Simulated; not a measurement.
Hf2CO2/Hf2CO2 (MXene multilayer), computed twice by G0W0.

The cell holds 10 atoms: 2 C, 4 Hf and 4 O. Its edges and angles: a = 3.297 Å, b = 3.297 Å, c = 44.800 Å, α = 90.0°, β = 90.0°, γ = 120.0°. Regions: layer 1 (Hf2CO2), 5 atoms (1 C, 2 Hf and 2 O); layer 2 (Hf2CO2), 5 atoms (1 C, 2 Hf and 2 O). Vacuum lies along c.

```xyz
10
Lattice="3.2974 0.0000 0.0000 -1.6487 2.8557 0.0000 0.0000 0.0000 44.8000" Properties=species:S:1:pos:R:3
C     0.0000    0.0000   19.2955
Hf    0.0000    1.9038   20.6681
Hf    1.6487    0.9519   17.9258
O     1.6487    0.9519   21.5392
O     0.0000    1.9038   17.0050
C     0.0000    0.0000   25.5045
Hf    0.0000    1.9038   26.8742
Hf    1.6487    0.9519   24.1319
O     1.6487    0.9519   27.7950
O     0.0000    1.9038   23.2608
```

The structure was relaxed with PBE-D3(BJ). The runs that relaxed it are not among those shown. Spin-orbit coupling is left out unless a run names it.

The first (start PBE, 6×6×1 mesh, 338 empty bands, screening to 50 eV, PAW set soft_1 files; 8 threads of Arm Neoverse V1, shared host) gave, on its mesh: starting gap 0.77 eV, G0W0 gap 1.36 eV, mean of 1 + 4πα/V (set by the cell height) 3.36, 2.8 min.

The second gave: starting gap 0.77 eV, G0W0 gap 1.33 eV, mean of 1 + 4πα/V (set by the cell height) 3.38, 67 s.

**Question.** What was changed in the input? Choose among start, files, mesh, bands and cutoff, frequency model or another key.

Changed: empty bands from 338 to 141 and screening cutoff (eV) from 50.0 to 28. The starting gap stayed, which rules out the functional and points to the GW step. Other changes could give like numbers; this is the one that was made.

Limits: not at the basis limit; coarse mesh for a sheet; no spin-orbit coupling.

[Paths, hosts, dates, memory and timing lines, banners, echoed tables and standing remarks are left out of the program output.]

[Logs are printed without paths, hosts, clocks, repeated set-up lines and the standing remarks that a program may print on its own settings, such as how far it seeks lower states.]

[Runs of the session that timed out or met a known fault of the program may be left out.]

[Cells called generated may have been cut or substituted from an entry of the Crystallography Open Database or the Materials Project.]

[Hosts, paths, dates, database ids (printed as entryN), source tags and the programs' standing remarks are cut or masked in the printed files.]
